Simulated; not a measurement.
Records of electronic-structure calculations.

```cif
data_tisn
_symmetry_space_group_name_H-M 'P6_3/mmc'
_symmetry_Int_Tables_number 194
_cell_length_a 4.8030
_cell_length_b 4.8030
_cell_length_c 5.4646
_cell_angle_alpha 90.000
_cell_angle_beta 90.000
_cell_angle_gamma 120.000
_cell_volume 109.17
loop_
_atom_site_label
_atom_site_type_symbol
_atom_site_symmetry_multiplicity
_atom_site_Wyckoff_symbol
_atom_site_fract_x
_atom_site_fract_y
_atom_site_fract_z
_atom_site_occupancy
Ti1 Ti 2 d 0.33333 0.66667 0.75000 1
Sn1 Sn 2 c 0.33333 0.66667 0.25000 1
_calc_subject 'TiSn (model cell, started as wurtzite): phonons and vibrational spectra'
_calc_method 'DFT PBE, scalar-relativistic, plane waves, PAW'
_calc_program 'unnamed code'
_calc_settings_of_one_run 'cutoff 420 eV, 12×12×8 k-mesh, 2×2×1 q-mesh, Methfessel-Paxton occupations, smearing width 0.2 eV'
_calc_cost '2 runs, 14 min in all on 4 threads of Arm Neoverse N1, shared host (the runs of this entry)'
_calc_notes 'The structure was built from a prototype and need not be the compound’s stable phase. The q mesh is too sparse to interpolate, so only the solved wavevectors are given. The relaxed cell left the space group of the starting entry, even within 0.1 Å, so it may not be the phase that the entry, or a measurement on it, describes. With no gap, or one that is small against the smearing, the frequencies hang on the k mesh and the smearing, most of all near Kohn anomalies. Spin-orbit coupling is left out, which can matter for the heavy elements here. The starting cell was built on a prototype and not taken from a measurement, so the phase need not exist. These are harmonic frequencies at zero temperature: anharmonic shifts, linewidths and thermal expansion are left out.'
_calc_space_group_within_0p01_a 'P6_3/mmc'
_calc_volume_per_atom '27.3 Å³'
_calc_electronic_character 'no gap on this mesh'
_calc_highest_optical_mode_at_the_zone_centre_no_lo_to_term '265 cm⁻¹'
_calc_lowest_optical_zone_centre_mode '47.6 cm⁻¹'
_calc_lowest_mode_on_the_q_mesh_acoustic_modes_at_gamma_apart '10.3 cm⁻¹'
_calc_imaginary_modes_on_the_2x2x1_q_mesh 'none'
```

[Logs are printed without paths, hosts, clocks, repeated set-up lines and the standing remarks that a program may print on its own settings, such as how far it seeks lower states.]

[Hosts, paths, dates, database ids (printed as entryN), source tags and the programs' standing remarks are cut or masked in the printed files.]
